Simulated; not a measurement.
# Nb(100) slab, 3 layers: phonon inputs changed, part 2 of 2

Wanted: the effect of changed and faulty phonon settings on Nb(100) slab, 3 layers.

DFT PBE, scalar-relativistic, plane waves, PAW.

So far, highest frequency on the path or at a solved wavevector (cm⁻¹): step 3 (response at finite wavevector) 273.

## (4) Test: the unrelaxed cell

The change under test: the unrelaxed cell. Away from rest the second derivatives are not those of a minimum. Against the base run the input also has a 2×2×1 q mesh and a cap on SCF iterations.

The program solves this slab on a cell height of its own, 30.4 Å, in place of the one typed.

Input file input.yaml:

```yaml
crystal:
  lattice:
    - [3.3, 0.0, 0.0]
    - [0.0, 3.3, 0.0]
    - [0.0, 0.0, 16.3]
  atoms:
    - { symbol: Nb, position: [0.0, 0.0, 0.398773] }
    - { symbol: Nb, position: [0.5, 0.5, 0.5] }
    - { symbol: Nb, position: [0.0, 0.0, 0.601227] }
  periodic: [true, true, false]
kpoints:
  mp_grid: { grid: [12, 12, 1] }
hamiltonian:
  xc: pbe
scf:
  occupations: { method: methfessel_paxton, width: 0.15 }
  max_iter: 80
output:
  eigenvalues: true
phonons:
  method: dfpt
  qmesh: [2, 2, 1]
  temperatures: { t_max: 1000, t_step: 50 }
  qpath:
    path: [[0.0, 0.0, 0.0], [0.0, 0.5, 0.0], [0.5, 0.5, 0.0], [0.0, 0.0, 0.0]]
    npoints: 10
```

Started as:

```sh
$ dft run input.yaml --threads 8 --pin off --max-ram 14336MiB --backend cpu --events-out ev --progress --plain --runs-dir out
```

Numbers of over 12 decimals in the logs are rounded to 6 here.

What it wrote:

```text
Warning: crystal.periodic: the lattice vector that does not repeat stood 0.000° off the slab's normal, 16.300 Å along it as the deck builds it. The run solves the slab on a vector along the normal, 30.400 Å long, with every atom where it was (on the deck's vector they left 13.00 Å outside them, and the widest stretch free of ions among them is 1.65 Å). A fractional position that the run reports is one of the run's ce [...]
[...]
crystal.periodic: the lattice vector that does not repeat stood 0.000° off the slab's normal, 16.300 Å along it as the deck builds it. The run solves the slab on a vector along the normal, 30.400 Å long, with every atom where it was (on the deck's vector they left 13.00 Å outside them, and the widest stretch free of ions among them is 1.65 Å). A fractional position that the run reports is one of the run's cell, which [...]
[...]
Crystal: 3 atoms, lattice volume = 331.056 Å³
Basis set: ecut = 420 eV, 6525 PW (Γ), exchange–correlation on 48×48×432 points (8 copies of the dense FFT grid, shifted against one another)
Bands: 24, of which v1, the nominal top of the filled ones, is band 20 counted from 1 (19 counted from 0)
Symmetry: 16 space group operations
k-points: 28 of 144 (irreducible under 8 space group operations)
[...]
SCF iter   1: F=—  HF=-13653.418464 eV  |F-HF|=—  |Δ(HF+E_count)|=         —  Δρ=2.52e-3  dr2=5.89e-2  ethr=1.77e-3  ⟨swp⟩=10.1  Hψ=9387  notcnv=0
[...]
SCF iter  11: F=-13653.411780 eV  HF=-13653.411780 eV  |F-HF|=7.64e-11  |Δ(HF+E_count)|=  4.44e-10  S|Δr|=    0.00e0  Δρ=2.57e-8  dr2=2.31e-12  ethr=1.00e-12  ⟨swp⟩=18.5  Hψ=5728  notcnv=0
SCF 1 converged in 11 iterations: F = -13653.411780 eV  dr2 = 2.31e-12
[...]
SCF converged after 11 iterations
[...]
Free energy (F): -13653.411780 eV
[...]
Internal energy: -13653.407986 eV  (E = F + TS)
E sigma→0 (E₀):  -13653.410832 eV
Entropy (-TS):   -0.003794 eV (-1.265 meV/atom)
Fermi energy:    -3.604149 eV
Step filling:    the computed levels leave a gap of 0.0027 eV = 0.0 smearing widths at the electron count; against every level under it full and every level over it empty, smearing changes F+E_penalty+E_count by -5.096 meV and its σ→0 estimate by -4.148 meV
[...]
--- Band table (eV; the first three rows and the last of 28) ---
  k-point 0: bands = [... 16 lower, -5.0716, -3.6018, -3.5975, -3.5489, -3.5489, -3.0203, -2.7691, -2.7691, ... 4 higher]
  k-point 1: bands = [... 16 lower, -5.0558, -3.7896, -3.6044, -3.5882, -3.4295, -3.3924, -2.7498, -2.4817, ... 4 higher]
  k-point 2: bands = [... 16 lower, -4.9007, -4.1448, -3.8586, -3.7883, -3.5434, -3.1546, -2.5084, -2.3029, ... 4 higher]
  k-point 27: bands = [... 16 lower, -5.2367, -4.6647, -4.6647, -2.1054, -2.1054, -1.6700, -1.3934, -0.4970, ... 4 higher]
  ° read free of the cell's end (the report's vacuum.weakly_bound_levels)
[...]
ASR residual: 4.314e-5 → 0.000e0 eV/Å²; symmetrization residual: 1.439e-5 eV/Å²
[...]
ASR residual per site (eV/Å²): 7.43e-6 4.31e-5 1.43e-5
  Γ frequencies (cm⁻¹): -35.10 -35.10 0.00 0.00 0.00 99.98 186.57 186.57 198.28
--- Phonons (arbitrary-q DFPT): 3 irreducible q on the 2×2×1 mesh ---
[...]
interpolated dispersion: 31 rows × 9 modes
[...]
```

It took 95 s on 8 threads of Intel Xeon Platinum 8488C (Sapphire Rapids), shared host; peak memory 1.9 GiB.

The run finished. A setting was moved off its sound value on purpose, so it serves as a test and not as the result.

The fault put into the input: phonons at the unrelaxed input cell.

## (5) Test: Fermi-Dirac smearing 0.025 eV

The change under test: Fermi-Dirac smearing 0.025 eV. Smearing changes how the states near the Fermi level or the gap screen a displacement. Against the base run the input also has a 2×2×1 q mesh.

input.yaml, the sections that differ from step 4:

```yaml
crystal:
  lattice:
    - [3.2700320031, 0.0, 0.0]
    - [0.0, 3.2700320031, 0.0]
    - [0.0, 0.0, 30.4000004]
  atoms:
    - { symbol: Nb, position: [0.0, 0.0, 0.2202992907] }
    - { symbol: Nb, position: [0.5, 0.5, 0.2680921017] }
    - { symbol: Nb, position: [0.0, 0.0, 0.3158849128] }
  periodic: [true, true, false]
scf:
  occupations: { method: fermi_dirac, width: 0.025 }
# kpoints, hamiltonian, output, phonons: as in step 4
```

What it wrote:

```text
[...]
Crystal: 3 atoms, lattice volume = 325.071 Å³
Basis set: ecut = 420 eV, 6453 PW (Γ), exchange–correlation on 48×48×432 points (8 copies of the dense FFT grid, shifted against one another)
Bands: 24, of which v1, the nominal top of the filled ones, is band 20 counted from 1 (19 counted from 0)
Symmetry: 16 space group operations
k-points: 28 of 144 (irreducible under 8 space group operations)
[...]
SCF iter   1: F=—  HF=-13653.860614 eV  |F-HF|=—  |Δ(HF+E_count)|=         —  Δρ=3.90e-3  dr2=9.39e-2  ethr=1.77e-3  ⟨swp⟩=11.6  Hψ=4662  notcnv=0
[...]
SCF iter  13: F=-13653.845315 eV  HF=-13653.845315 eV  |F-HF|=7.28e-11  |Δ(HF+E_count)|=  2.36e-11  Δρ=1.79e-8  dr2=2.37e-12  ethr=1.00e-12  ⟨swp⟩=6.2  Hψ=3320  notcnv=0
SCF 1 converged in 13 iterations: F = -13653.845315 eV  dr2 = 2.37e-12
[...]
SCF converged after 13 iterations
Free energy (F): -13653.845315 eV
[...]
Internal energy: -13653.842216 eV  (E = F + TS)
E sigma→0 (E₀):  -13653.843766 eV
Entropy (-TS):   -0.003099 eV (-1.033 meV/atom)
Fermi energy:    -3.621683 eV
[...]
--- Band table (eV; the first three rows and the last of 28) ---
  k-point 0: bands = [... 16 lower, -5.0540, -3.7102, -3.5168, -3.2976, -3.2748, -3.2748, -2.9665, -2.9665]
  k-point 1: bands = [... 16 lower, -5.0387, -4.0175, -3.8473, -3.4327, -3.2719, -3.1151, -2.7067, -2.6836]
  k-point 2: bands = [... 16 lower, -4.8395, -4.4915, -4.3015, -3.8384, -3.1496, -2.7872, -2.4207, -2.2236]
  k-point 27: bands = [... 16 lower, -4.9739, -4.7932, -4.7932, -2.0688, -2.0688, -1.6340, -0.9832, -0.2821]
[...]
ASR residual: 7.085e-5 → 0.000e0 eV/Å²; symmetrization residual: 1.563e-5 eV/Å²
[...]
ASR residual per site (eV/Å²): 6.67e-5 5.74e-5 7.08e-5
  Γ frequencies (cm⁻¹): 0.00 0.00 0.00 104.28 104.28 213.64 239.67 239.67 256.50
--- Phonons (arbitrary-q DFPT): 3 irreducible q on the 2×2×1 mesh ---
[...]
interpolated dispersion: 31 rows × 9 modes
[...]
```

It took 92 s on 8 threads; peak memory 1.7 GiB; 11 min of CPU time.

This step gave:

| Property | Result |
| --- | --- |
| sum-rule residual before enforcement | 7.08e-5 eV/Å² |
| lowest frequency on the path | -20.12 cm⁻¹ |
| highest frequency on the path or at a solved wavevector | 268.9 cm⁻¹ |
| highest optical mode at the zone centre (no LO-TO term) | 256.5 cm⁻¹ |
| lowest optical zone-centre mode | 104.3 cm⁻¹ |
| lowest mode on the q mesh (acoustic modes at Γ apart) | 55.07 cm⁻¹ |

Frequencies (cm⁻¹) solved at each irreducible wavevector; negative means imaginary. Frequencies by wavevector, by row:

| q in reciprocal lattice units | star | mode 1 | mode 2 | mode 3 | mode 4 | mode 5 | mode 6 | mode 7 | mode 8 | mode 9 |
| --- | --- | --- | --- | --- | --- | --- | --- | --- | --- | --- |
| 0 0 0 | 1 | 0 | 0 | 0 | 104.3 | 104.3 | 213.6 | 239.7 | 239.7 | 256.5 |
| 0 -0.5 0 | 2 | 55.1 | 102 | 122.3 | 144.8 | 153.5 | 153.8 | 182.9 | 208.7 | 268.9 |
| -0.5 -0.5 0 | 1 | 102.7 | 102.7 | 133.1 | 133.1 | 168.6 | 177.4 | 202.5 | 255.9 | 255.9 |

Patterns of degenerate modes are one choice out of their space. Modes at Γ:

| mode | frequency (cm⁻¹) | symmetry |
| --- | --- | --- |
| 1 | 0.0 | acoustic |
| 2 | 0.0 | acoustic |
| 3 | 0.0 | acoustic |
| 4 | 104.3 | Eg |
| 5 | 104.3 | Eg |
| 6 | 213.6 | A1g |
| 7 | 239.7 | Eu |
| 8 | 239.7 | Eu |
| 9 | 256.5 | A2u |

With Fermi-Dirac smearing 0.025 eV the modes at Γ move by up to 3.3 cm⁻¹.

## (6) Outcome

```
highest optical mode at the zone centre (no LO-TO term), base                          : 257 cm⁻¹
lowest optical zone-centre mode, base                                                  : 104 cm⁻¹
highest optical mode at the zone centre (no LO-TO term), Fermi-Dirac smearing 0.025 eV : 256 cm⁻¹
lowest optical zone-centre mode, Fermi-Dirac smearing 0.025 eV                         : 104 cm⁻¹
```

In words: Of the tests that ran, the largest move (139.2 cm⁻¹) comes with the unrelaxed cell. With the unrelaxed cell the modes at Γ move by up to 139.2 cm⁻¹, and the result is not to be trusted. With Fermi-Dirac smearing 0.025 eV the modes at Γ move by up to 3.3 cm⁻¹. With no gap, or one that is small against the smearing, the frequencies hang on the k mesh and the smearing, most of all near Kohn anomalies. In a sheet or slab the interpolated bending branch near Γ is rough, since the rotational sum rule isn't imposed. The starting cell was built on a prototype and not taken from a measurement. These are harmonic frequencies at zero temperature: anharmonic shifts, linewidths and thermal expansion are left out.

[Logs are printed without paths, hosts, clocks, repeated set-up lines and the standing remarks that a program may print on its own settings, such as how far it seeks lower states.]

[Hosts, paths, dates, database ids (printed as entryN), source tags and the programs' standing remarks are cut or masked in the printed files.]
